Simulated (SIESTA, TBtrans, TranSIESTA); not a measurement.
# Transport through 2 layers of Al in Cu(100), on the host's in-plane sites (partly relaxed at zero bias, lead layers held), part 3 of 4

Which level of theory is enough for the transmission of 2 layers of Al in Cu(100), on the host's in-plane sites (partly relaxed at zero bias, lead layers held)? The current runs along the third cell vector; the first and last atoms are layers of the leads.

SIESTA 5.4.2, TranSIESTA 5.4.2 and TBtrans 5.4.2; PBE, numerical atomic orbitals (DZP), PseudoDojo norm-conserving files converted to PSML; periodic bulk run (the session's first sound run).

So far. Step 3 (One principal layer of the lead): SIESTA lists orbital radii in bohr. The longest on the lead's atoms, 6.29 bohr, is 3.33 Å, so two such orbitals overlap up to 6.66 Å; the nearest atoms of layers two apart are 9.28 Å apart. The projectors of the pseudopotentials let the Hamiltonian reach a little farther than the overlap. Step 4 (The junction at zero bias): The open region is not held to a fixed charge; it ends 7.0e-4 electron over neutrality, which is small.

In doubt: a PseudoDojo file used here is known to give poor structures and forces, which bears on pressures, cells, forces and phonons.

## (5) Transmission at zero bias

This step: PBE, numerical atomic orbitals (DZP), PseudoDojo norm-conserving files converted to PSML; open system by non-equilibrium Green functions (TBtrans 5.4.2).

With the Hamiltonian fixed, the transmission follows on an energy grid along the real axis; no further self-consistency is needed.

Input file TBT.fdf:

```
TS.Voltage 0 eV
%block TBT.k
  20 0 0 0.0
  0 20 0 0.0
  0 0 1 0.0
%endblock TBT.k
%block TBT.Contour.line
  from -0.62 eV to 0.62 eV
  delta 0.04 eV
  method mid-rule
%endblock TBT.Contour.line
TBT.T.Bulk true
TBT.DOS.Gf true
TBT.T.Eig 0
TBT.Elecs.Eta 0.0001 eV
%include DEV.fdf
```

On the command line:

```console
> OMP_NUM_THREADS=1 mpirun -n 4 tbtrans TBT.fdf > dzp.tbt0.out
```

The program printed:

```text
[set-up: chosen lines alone; mixer, timer, moment and ruler lines and repeats of a warning are left out throughout]
                           *  WELCOME TO TBtrans  *
reinit: Reading from file TBT.fdf
reinit: System Label: DEV
tbt: Number of transport k-points = 202
tbt: Electronic temperature (reference)             =  300.0000 K
tbt: No applied bias
tbt:           >> Electrodes <<
tbt: >> Left
tbt:   Chemical shift                               =    0.000000 eV
tbt:   Electronic temperature                       =  300.000000 K
tbt:   Electrode self-energy imaginary Eta          =  0.1000E-03 eV
tbt: >> Right
tbt:   Chemical shift                               =    0.000000 eV
tbt:   Electronic temperature                       =  300.000000 K
tbt:   Electrode self-energy imaginary Eta          =  0.1000E-03 eV
ts:              >> TBtrans contour <<
 Left principal cell is perfect!
 Right principal cell is perfect!
Region (6): [A]-device
  [ 5 -- 10 ]
  [ 1 -- 4 ]
  [ 5 -- 8 ]
  [ 11 -- 14 ]
  [ 7 -- 10 ]
Region (3): [TRI] device region
tbt: [memory] sum of electrode and sparse: 5.600 MB
tbt: Estimated file size of DEV.TBT.nc: 6.151 MB
[...]
Currents (ensure entire Fermi function window):
Left -> Right, V [V] / I [A]:  0.00000     V /  0.00000     A
Left -> Right, V [V] / P [W]:  0.00000     V /  0.00000     W
```

It took 91 s on 4 MPI ranks of Arm Neoverse V1, shared host; peak memory 0.18 GiB.

This step gave:

```yaml
transmission_at_the_fermi_level: 0.7159
open_channels_of_the_lead: 0.8922
conductance: 0.7236 G₀
conductance_per_area: 8.46e14 S/m²
```

One spin. Transmission against energy, zero at the Fermi level:

```
energy (eV)  transmission
     -0.600         0.633
     -0.560         0.639
     -0.520         0.643
     -0.480         0.640
     -0.440         0.630
     -0.400         0.630
     -0.360         0.647
     -0.320         0.671
     -0.280         0.688
     -0.240         0.694
     -0.200         0.679
     -0.160         0.689
     -0.120         0.710
     -0.080         0.724
     -0.040         0.728
      0.000         0.716
      0.040         0.720
      0.080         0.751
      0.120         0.768
      0.160         0.764
      0.200         0.772
      0.240         0.781
      0.280         0.781
      0.320         0.776
      0.360         0.795
      0.400         0.808
      0.440         0.811
      0.480         0.807
      0.520         0.790
      0.560         0.764
      0.600         0.752
```

At the mean Fermi level; k in fractions of b1, b2. Transmission by k, the first 40 of 202 rows:

```
   k1    k2  weight         t
-0.45     0   0.005    0.9197
 -0.4     0   0.005     0.998
-0.35     0   0.005    0.6399
 -0.3     0   0.005    0.9296
-0.25     0   0.005     0.875
 -0.2     0   0.005    0.8182
-0.15     0   0.005     0.736
 -0.1     0   0.005    0.6313
-0.05     0   0.005     0.532
    0     0  0.0025    0.4918
  0.5     0  0.0025  1.42e-11
-0.45  0.05   0.005    0.8989
 -0.4  0.05   0.005    0.9987
-0.35  0.05   0.005    0.6639
 -0.3  0.05   0.005     0.936
-0.25  0.05   0.005     0.885
 -0.2  0.05   0.005    0.8307
-0.15  0.05   0.005    0.7532
 -0.1  0.05   0.005    0.6571
-0.05  0.05   0.005    0.5689
    0  0.05   0.005     0.532
 0.05  0.05   0.005    0.5689
  0.1  0.05   0.005    0.6571
 0.15  0.05   0.005    0.7532
  0.2  0.05   0.005    0.8307
 0.25  0.05   0.005     0.885
  0.3  0.05   0.005     0.936
 0.35  0.05   0.005    0.6639
  0.4  0.05   0.005    0.9987
 0.45  0.05   0.005    0.8989
  0.5  0.05   0.005  4.21e-11
-0.45   0.1   0.005     0.877
 -0.4   0.1   0.005    0.9961
-0.35   0.1   0.005    0.7003
 -0.3   0.1   0.005    0.9507
-0.25   0.1   0.005    0.9096
 -0.2   0.1   0.005    0.8635
-0.15   0.1   0.005    0.7985
 -0.1   0.1   0.005     0.722
-0.05   0.1   0.005    0.6571
```

Mulliken DOS an atom, one spin over height of the atomic layer and energy from the Fermi level.

Ten even steps from '0' (0.108 states/eV) to '9' (0.266 states/eV), each cell a mean:
```
119911
226622
113311
102201
115511
015510
002200
002200
003300
004400
019910
115511
103301
104401
015510
427724
227722
128821
126621
114411
224422
333333
```
Columns: height of the atomic layer (Å) from 8.19 to 18.6 (not evenly spaced); rows upwards: energy from the Fermi level (eV) from -0.6 to 0.6.

One spin. Table of open channels of the lead by energy, zero at the Fermi level:

```
energy (eV)  open channels of the lead
     -0.600                      0.832
     -0.560                      0.852
     -0.480                      0.862
     -0.440                      0.862
     -0.360                      0.882
     -0.320                      0.882
     -0.240                      0.882
     -0.200                      0.852
     -0.160                      0.852
     -0.080                      0.892
     -0.040                      0.912
      0.000                      0.892
      0.040                      0.892
      0.080                      0.892
      0.160                      0.912
      0.200                      0.912
      0.240                      0.912
      0.320                      0.952
      0.360                      0.952
      0.440                      0.952
      0.480                      0.952
      0.560                      0.972
      0.600                      0.972
```

One spin; device region. Table of density of states, device by energy, zero at the Fermi level; read off at these points:

```
energy (eV)  density of states, device (states/eV)
     -0.600                                  0.947
     -0.560                                  0.925
     -0.480                                  0.886
     -0.440                                  0.922
     -0.360                                   1.06
     -0.320                                   1.04
     -0.240                                   1.14
     -0.200                                  0.837
     -0.160                                  0.827
     -0.080                                  0.793
     -0.040                                  0.893
      0.000                                  0.895
      0.040                                   1.09
      0.080                                  0.812
      0.160                                  0.801
      0.200                                  0.749
      0.240                                  0.722
      0.320                                  0.950
      0.360                                  0.939
      0.440                                  0.787
      0.480                                  0.836
      0.560                                   1.02
      0.600                                   1.10
```

The conductance is 0.724 G0. By hand: With G0 = 2e²/h = 77.48 µS, G = 0.724 × 77.48 µS = 56.1 µS, a resistance of 17.8 kΩ a cell. Per area that is a resistance of 0.00118 Ω µm², or 0.228 fΩ m² once the contact resistance of the lead's 0.8969 channels (thermal mean) is taken off.

## (6) Self-consistent junction, 0 V, case periodic cell

This step: PBE, numerical atomic orbitals (DZP), PseudoDojo norm-conserving files converted to PSML; periodic run of the junction (SIESTA 5.4.2).

Changed here: periodic cell. A periodic run needs no contour and no self-energies in its cycle; at zero bias it agrees with the open one where the leads screen well.

Input file DEV.fdf:

```
SystemLabel DEV
NumberOfAtoms 14
NumberOfSpecies 2
%block ChemicalSpeciesLabel
  1 29 Cu
  2 13 Al
%endblock ChemicalSpeciesLabel
LatticeConstant 1.0 Ang
%block LatticeVectors
  2.573869 0.000000 0.000000
  0.000000 2.573869 0.000000
  0.000000 0.000000 26.816698
%endblock LatticeVectors
AtomicCoordinatesFormat Ang
%block AtomicCoordinatesAndAtomicSpecies
  0.000000 0.000000 0.910000 1
  1.286934 1.286934 2.730000 1
  0.000000 0.000000 4.550000 1
  1.286934 1.286934 6.370000 1
  0.000000 0.000000 8.191225 1
  1.286934 1.286934 10.138176 1
  0.000000 0.000000 12.102962 2
  1.286934 1.286934 14.713720 2
  0.000000 0.000000 16.678540 1
  1.286934 1.286934 18.625475 1
  0.000000 0.000000 20.446698 1
  1.286934 1.286934 22.266698 1
  0.000000 0.000000 24.086698 1
  1.286934 1.286934 25.906698 1
%endblock AtomicCoordinatesAndAtomicSpecies
XC.Functional GGA
XC.Authors PBE
PAO.BasisSize DZP
PAO.EnergyShift 0.01 Ry
PAO.SplitNorm 0.15
Mesh.Cutoff 300 Ry
ElectronicTemperature 300 K
Spin non-polarized
MaxSCFIterations 200
SCF.MustConverge true
SCF.DM.Tolerance 0.0001
SCF.H.Tolerance 0.001 eV
SCF.Mixer.Method Pulay
SCF.Mixer.Weight 0.05
SCF.Mixer.History 10
WriteMullikenPop 1
%block kgrid.MonkhorstPack
  10 0 0 0.0
  0 10 0 0.0
  0 0 2 0.0
%endblock kgrid.MonkhorstPack
%block TS.Elecs
  Left
  Right
%endblock TS.Elecs
%block TS.Elec.Left
  HS ELEC.TSHS
  DM-init bulk
  chemical-potential Left
  semi-inf-direction -A3
  electrode-position 1
  bulk true
  Eta 0.0001 eV
  Out-of-core true
  tbt.Out-of-core false
%endblock TS.Elec.Left
%block TS.Elec.Right
  HS ELEC.TSHS
  DM-init bulk
  chemical-potential Right
  semi-inf-direction +A3
  electrode-position end -1
  bulk true
  Eta 0.0001 eV
  Out-of-core true
  tbt.Out-of-core false
%endblock TS.Elec.Right
%block TS.ChemPots
  Left
  Right
%endblock TS.ChemPots
%block TS.ChemPot.Left
  mu V/2
  contour.eq
    begin
      C-Left
      T-Left
    end
%endblock TS.ChemPot.Left
%block TS.Contour.C-Left
  part circle
  from -130.0 eV + V/2 to -10 kT + V/2
  points 40
  method g-legendre
%endblock TS.Contour.C-Left
%block TS.Contour.T-Left
  part tail
  from prev to inf
  points 10
  method g-fermi
%endblock TS.Contour.T-Left
%block TS.ChemPot.Right
  mu -V/2
  contour.eq
    begin
      C-Right
      T-Right
    end
%endblock TS.ChemPot.Right
%block TS.Contour.C-Right
  part circle
  from -130.0 eV - V/2 to -10 kT - V/2
  points 40
  method g-legendre
%endblock TS.Contour.C-Right
%block TS.Contour.T-Right
  part tail
  from prev to inf
  points 10
  method g-fermi
%endblock TS.Contour.T-Right
TS.Elecs.Neglect.Principal true
TS.Contours.Eq.Pole 2.5 eV
%block TS.Contours.nEq
  neq
%endblock TS.Contours.nEq
%block TS.Contour.nEq.neq
  part line
  from -|V|/2 - 5 kT to |V|/2 + 5 kT
  delta 0.02 eV
  method mid-rule
%endblock TS.Contour.nEq.neq
Diag.ParallelOverK true
SaveElectrostaticPotential true
DM.UseSaveDM true
SolutionMethod diagon
TS.HS.Save true
```

On the command line:

```console
> OMP_NUM_THREADS=1 mpirun -n 4 siesta DEV.fdf > periodic.scf0.out
```

The program printed:

```text
[...]
initatomlists: Number of atoms, orbitals, and projectors:     14   254   252
siesta: k-grid: Number of k-points = 116
Attempting to read DM from file... Failed...
InitMesh: MESH = 30 x 30 x 288 = 259200
[...]
iscf     Eharris(eV)        E_KS(eV)     FreeEng(eV)     dDmax    Ef(eV) dHmax(eV)
[...]
scf:   25   -62025.830953   -62025.830949   -62025.843364  0.000119 -1.692399  0.002818
   scf:   26   -62025.830953   -62025.830951   -62025.843365  0.000083 -1.692291  0.001556
   scf:   27   -62025.830955   -62025.830953   -62025.843365  0.000104 -1.692148  0.000825
   scf:   28   -62025.830954   -62025.830953   -62025.843365  0.000039 -1.692070  0.000201
[...]
SCF Convergence by DM+H criterion
max |DM_out - DM_in|         :     0.0000385335
max |H_out - H_in|      (eV) :     0.0002010384
SCF cycle converged after 28 iterations
siesta:         Total =  -62025.830953
siesta:         Fermi =      -1.692070
Job completed
```

Run time: 92 s. Hardware: 4 MPI ranks; peak memory 0.93 GiB.

Counted from each run's Fermi level, the end layer's on-site energies lie 0.0077 eV from those of the bulk electrode, a small step on average.

## (7) T(E) at 0 V, case periodic cell

This step: PBE, numerical atomic orbitals (DZP), PseudoDojo norm-conserving files converted to PSML; Hamiltonian of the periodic cell between leads' self-energies (TBtrans 5.4.2).

Edit TBT.fdf of step 5 so:

```diff
@@ -1,2 +1,3 @@
 TS.Voltage 0 eV
+TBT.HS DEV.TSHS
 %block TBT.k
```

On the command line:

```console
> OMP_NUM_THREADS=1 mpirun -n 4 tbtrans TBT.fdf > periodic.tbt0.out
```

The program printed:

```text
[set-up: chosen lines alone; mixer, timer, moment and ruler lines and repeats of a warning are left out throughout]
                           *  WELCOME TO TBtrans  *
reinit: Reading from file TBT.fdf
reinit: System Label: DEV
tbt: Number of transport k-points = 202
tbt: Electronic temperature (reference)             =  300.0000 K
tbt: No applied bias
tbt:           >> Electrodes <<
tbt: >> Left
tbt:   Chemical shift                               =    0.000000 eV
tbt:   Electronic temperature                       =  300.000000 K
[...]
tbt:   Chemical shift                               =    0.000000 eV
tbt:   Electronic temperature                       =  300.000000 K
tbt:   Electrode self-energy imaginary Eta          =  0.1000E-03 eV
ts:              >> TBtrans contour <<
 Left principal cell is perfect!
 Right principal cell is perfect!
Region (6): [A]-device
  [ 5 -- 10 ]
  [ 1 -- 4 ]
  [ 5 -- 8 ]
  [ 11 -- 14 ]
  [ 7 -- 10 ]
Region (3): [TRI] device region
tbt: [memory] sum of electrode and sparse: 5.600 MB
tbt: Estimated file size of DEV.TBT.nc: 6.151 MB
[...]
Currents (ensure entire Fermi function window):
Left -> Right, V [V] / I [A]:  0.00000     V /  0.00000     A
Left -> Right, V [V] / P [W]:  0.00000     V /  0.00000     W
```

Run time: 91 s. Hardware: 4 MPI ranks; peak memory 0.19 GiB.

One spin. Table of transmission by energy, zero at the Fermi level:

```
energy (eV)  transmission
     -0.600         0.631
     -0.560         0.640
     -0.480         0.639
     -0.440         0.630
     -0.360         0.648
     -0.320         0.673
     -0.240         0.692
     -0.200         0.679
     -0.160         0.691
     -0.080         0.723
     -0.040         0.726
      0.000         0.714
      0.040         0.724
      0.080         0.753
      0.160         0.764
      0.200         0.773
      0.240         0.781
      0.320         0.773
      0.360         0.796
      0.440         0.812
      0.480         0.809
      0.560         0.765
      0.600         0.750
```

The conductance is 0.724 G0, within 0.5 % of that of the case PBE, DZP. Per area that is a resistance of 0.00118 Ω µm², or 0.228 fΩ m² once the contact resistance of the lead's 0.8969 channels (thermal mean) is taken off.

## (8) Self-consistent junction, 0 V, case basis SZP, periodic cell

This step: PBE, numerical atomic orbitals (SZP), PseudoDojo norm-conserving files converted to PSML; periodic run of the junction (SIESTA 5.4.2).

Changed here: basis SZP, periodic cell. A smaller basis is cheaper as a rule and a larger one more complete; the conductance shows what that is worth. The electrode was run again at this level first.

Edit DEV.fdf of step 6 so:

```diff
@@ -32,3 +32,3 @@
 XC.Authors PBE
-PAO.BasisSize DZP
+PAO.BasisSize SZP
 PAO.EnergyShift 0.01 Ry
```

On the command line:

```console
> OMP_NUM_THREADS=1 mpirun -n 4 siesta DEV.fdf > szp.scf0.out
```

The program printed:

```text
[...]
initatomlists: Number of atoms, orbitals, and projectors:     14   174   252
siesta: k-grid: Number of k-points = 116
Attempting to read DM from file... Failed...
InitMesh: MESH = 30 x 30 x 288 = 259200
[...]
iscf     Eharris(eV)        E_KS(eV)     FreeEng(eV)     dDmax    Ef(eV) dHmax(eV)
[...]
scf:   24   -62021.392381   -62021.392378   -62021.405730  0.000038 -1.775127  0.001459
   scf:   25   -62021.392381   -62021.392380   -62021.405730  0.000029 -1.775310  0.001078
   scf:   26   -62021.392384   -62021.392382   -62021.405731  0.000031 -1.775352  0.001124
   scf:   27   -62021.392390   -62021.392386   -62021.405731  0.000072 -1.775227  0.000663
[...]
SCF Convergence by DM+H criterion
max |DM_out - DM_in|         :     0.0000724837
max |H_out - H_in|      (eV) :     0.0006633119
SCF cycle converged after 27 iterations
siesta:         Total =  -62021.392386
siesta:         Fermi =      -1.775227
Job completed
```

Elapsed: 45 s, on 4 MPI ranks; peak memory 0.85 GiB.

Counted from each run's Fermi level, the end layer's on-site energies lie 0.0052 eV from those of the bulk electrode, a small step on average. The largest force on an atom between the electrode layers is 0.43 eV/Å.

## (9) Transmission at zero bias, case basis SZP, periodic cell

This step: PBE, numerical atomic orbitals (SZP), PseudoDojo norm-conserving files converted to PSML; Hamiltonian of the periodic cell between leads' self-energies (TBtrans 5.4.2).

TBT.fdf is that of step 7.

On the command line:

```console
> OMP_NUM_THREADS=1 mpirun -n 4 tbtrans TBT.fdf > szp.tbt0.out
```

The program printed:

```text
[set-up: chosen lines alone; mixer, timer, moment and ruler lines and repeats of a warning are left out throughout]
                           *  WELCOME TO TBtrans  *
reinit: Reading from file TBT.fdf
reinit: System Label: DEV
tbt: Number of transport k-points = 202
tbt: Electronic temperature (reference)             =  300.0000 K
tbt: No applied bias
tbt:           >> Electrodes <<
tbt: >> Left
tbt:   Chemical shift                               =    0.000000 eV
tbt:   Electronic temperature                       =  300.000000 K
[...]
tbt:   Chemical shift                               =    0.000000 eV
tbt:   Electronic temperature                       =  300.000000 K
tbt:   Electrode self-energy imaginary Eta          =  0.1000E-03 eV
ts:              >> TBtrans contour <<
 Left principal cell is perfect!
 Right principal cell is perfect!
Region (6): [A]-device
  [ 5 -- 10 ]
  [ 1 -- 4 ]
  [ 5 -- 8 ]
  [ 11 -- 14 ]
  [ 7 -- 10 ]
Region (3): [TRI] device region
tbt: [memory] sum of electrode and sparse: 3.554 MB
tbt: Estimated file size of DEV.TBT.nc: 4.240 MB
[...]
Currents (ensure entire Fermi function window):
Left -> Right, V [V] / I [A]:  0.00000     V /  0.00000     A
Left -> Right, V [V] / P [W]:  0.00000     V /  0.00000     W
```

It took 33 s on 4 MPI ranks; peak memory 0.19 GiB.

One spin. The transmission by energy, zero at the Fermi level:

energy (eV), transmission and a bar from the least value:
```
   -0.600      0.655 ###
   -0.560      0.648 ##
   -0.520      0.640 #
   -0.480      0.635 
   -0.440      0.638 
   -0.400      0.657 ####
   -0.360      0.684 ########
   -0.320      0.693 #########
   -0.280      0.688 #########
   -0.240      0.684 ########
   -0.200      0.706 ############
   -0.160      0.720 ##############
   -0.120      0.727 ###############
   -0.080      0.731 ################
   -0.040      0.723 ##############
    0.000      0.736 #################
    0.040      0.754 ####################
    0.080      0.765 #####################
    0.120      0.766 #####################
    0.160      0.777 #######################
    0.200      0.784 ########################
    0.240      0.783 ########################
    0.280      0.767 ######################
    0.320      0.796 ##########################
    0.360      0.808 ############################
    0.400      0.815 ##############################
    0.440      0.818 ##############################
    0.480      0.810 #############################
    0.520      0.783 ########################
    0.560      0.763 #####################
    0.600      0.733 ################
```

The conductance is 0.740 G0, 2.2 % over that of the case PBE, DZP. Per area that is a resistance of 0.00116 Ω µm², or 0.213 fΩ m² once the contact resistance of the lead's 0.9071 channels (thermal mean) is taken off.

[end of part 3 of 4]

[Logs are printed without paths, hosts, clocks, repeated set-up lines and the standing remarks that a program may print on its own settings, such as how far it seeks lower states.]

[Hosts, paths, dates, database ids (printed as entryN), source tags and the programs' standing remarks are cut or masked in the printed files.]

[The hand estimate by Mott's formula is printed only where it lies within 25 % of the full integral.]
